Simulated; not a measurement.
```cif
data_ag
_symmetry_space_group_name_H-M 'P 1'
_symmetry_Int_Tables_number 1
_cell_length_a 7.5000
_cell_length_b 7.5000
_cell_length_c 2.5440
_cell_angle_alpha 90.000
_cell_angle_beta 90.000
_cell_angle_gamma 90.000
_cell_volume 143.10
loop_
_atom_site_label
_atom_site_type_symbol
_atom_site_fract_x
_atom_site_fract_y
_atom_site_fract_z
_atom_site_occupancy
Ag1 Ag 0.50000 0.50000 0.00000 1
_calc_subject 'linear Ag chain under tension and compression'
_calc_method 'DFT LDA, plane waves, PAW; relaxation of a chain's period (and 1 further level or step)'
_calc_program 'unnamed code'
_calc_settings_of_one_run 'cutoff 420 eV, 1×1×30 k-mesh, Fermi-Dirac occupations, smearing width 0.05 eV, collinear spin, starting moments 0.5 μB'
_calc_cost '11 runs, 2.6 min in all on 4 threads of Arm Neoverse V1, shared host (the runs of this entry)'
_calc_notes 'Values taken over the cell’s volume include its vacuum. The program’s warnings: filled band counts differ across k points and seeded moment not kept. The lead’s cell of one atom keeps the chain straight and evenly spaced; a zigzag or dimerised form may lie lower.'
_calc_relaxed_cell_length '2.544 Å'
_calc_conductance_at_period_x_0p88 '1.000 G₀'
_calc_conductance_at_period_x_1p0 '1.000 G₀'
_calc_conductance_at_period_x_1p13 '1.000 G₀'
_calc_conductance_at_period_x_1p3 '1.000 G₀'
_calc_absolute_moment_at_period_x_0p88 '0 μB'
_calc_absolute_moment_at_period_x_1p0 '0 μB'
_calc_absolute_moment_at_period_x_1p3 '0 μB'
```

[Logs are printed without paths, hosts, clocks, repeated set-up lines and the standing remarks that a program may print on its own settings, such as how far it seeks lower states.]

[Hosts, paths, dates, database ids (printed as entryN), source tags and the programs' standing remarks are cut or masked in the printed files.]
